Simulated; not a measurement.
Consider ZnCdTeSe (zincblende [001] superlattice) (Pmm2).

The structure was built from a prototype and need not be the compound's stable phase.

The structure is orthorhombic, space group Pmm2 (No. 25). The conventional cell has a = 4.207 Å, b = 4.255 Å, c = 6.018 Å, α = 90.00°, β = 90.00°, γ = 90.00°. Nearest to Cd lie 2 Se at 2.61 Å and 2 Te at 2.74 Å. Nearest to Se lie 2 Zn at 2.46 Å and 2 Cd at 2.61 Å. Nearest to Zn lie 2 Se at 2.46 Å and 2 Te at 2.58 Å. Nearest to Te lie 2 Zn at 2.58 Å and 2 Cd at 2.74 Å. It derives from CdSe. Farther neighbours and most contacts between anions are not listed.

```cif
data_structure
_symmetry_space_group_name_H-M 'P 1'
_symmetry_Int_Tables_number 1
_cell_length_a 4.2554
_cell_length_b 4.2068
_cell_length_c 6.0178
_cell_angle_alpha 90.000
_cell_angle_beta 90.000
_cell_angle_gamma 90.000
_cell_volume 107.73
loop_
_atom_site_label
_atom_site_type_symbol
_atom_site_fract_x
_atom_site_fract_y
_atom_site_fract_z
_atom_site_occupancy
Cd1 Cd 0.00000 0.00000 0.14390 1
Se2 Se 0.50000 0.00000 0.39477 1
Zn3 Zn 0.50000 0.50000 0.60813 1
Te4 Te 0.00000 0.50000 0.85155 1
```

The structure was relaxed with LDA. The runs that relaxed it are not among those shown. Spin-orbit coupling is left out unless a run names it. PAW set soft_2, made with PBE.

Gaps computed with an electronic-structure code without a self-energy: LDA 0.48 eV and LDA+SOC 0.31 eV.

Q: What gap should G0W0 on LDA give (4×4×4 mesh, 321 empty bands, screening to 120 eV, default PAW files)?

About 1.26 eV: on its mesh the run moves the gap from 0.47 eV by +0.79 eV. Spin-orbit coupling is not in that value; its −0.16 eV at the LDA level would bring it to about 1.09 eV. Bands and cutoff are finite, so the gap is not at the basis limit. The miss can reach some tenths of an eV and take either sign; the mesh is an error of its own. The 4×4×4 mesh is coarse for this cell (its supercell is 17 Å along the shortest edge). The RPA ε∞ on it, from the LDA start, is 15.63, 24.55 and 41.69; such meshes misread the long-range screening, most where the gap is narrow. The RPA ε∞ on this mesh reaches over 25; with a narrow direct gap a coarse mesh can overstate it, and the correction is then too small. The many-body steps are scalar-relativistic: spin-orbit coupling is not in them.

Run times and hardware (ZnCdTeSe, 4 atoms, cutoff 420 eV), all on 1 × NVIDIA H100 80GB HBM3 (shared by up to 6 runs) with 3 threads of AMD EPYC 7R13 (Zen 3), shared host:

| run | level | k-mesh | empty bands | screening cutoff | frequencies | wall time |
| --- | --- | --- | --- | --- | --- | --- |
| SCF and bands | LDA | 6×6×4 | – | – | – | 7 s |
| G0W0 | LDA | 4×4×4 | 321 | 120 eV | contour deformation | 42 s |
| SCF and bands | LDA, spin-orbit | 6×6×4 | – | – | – | 16 s |

[Paths, hosts, dates, memory and timing lines, banners, echoed tables and standing remarks are left out of the program output.]

[Logs are printed without paths, hosts, clocks, repeated set-up lines and the standing remarks that a program may print on its own settings, such as how far it seeks lower states.]

[Runs of the session that timed out or met a known fault of the program may be left out.]

[Cells called generated may have been cut or substituted from an entry of the Crystallography Open Database or the Materials Project.]

[Hosts, paths, dates, database ids (printed as entryN), source tags and the programs' standing remarks are cut or masked in the printed files.]
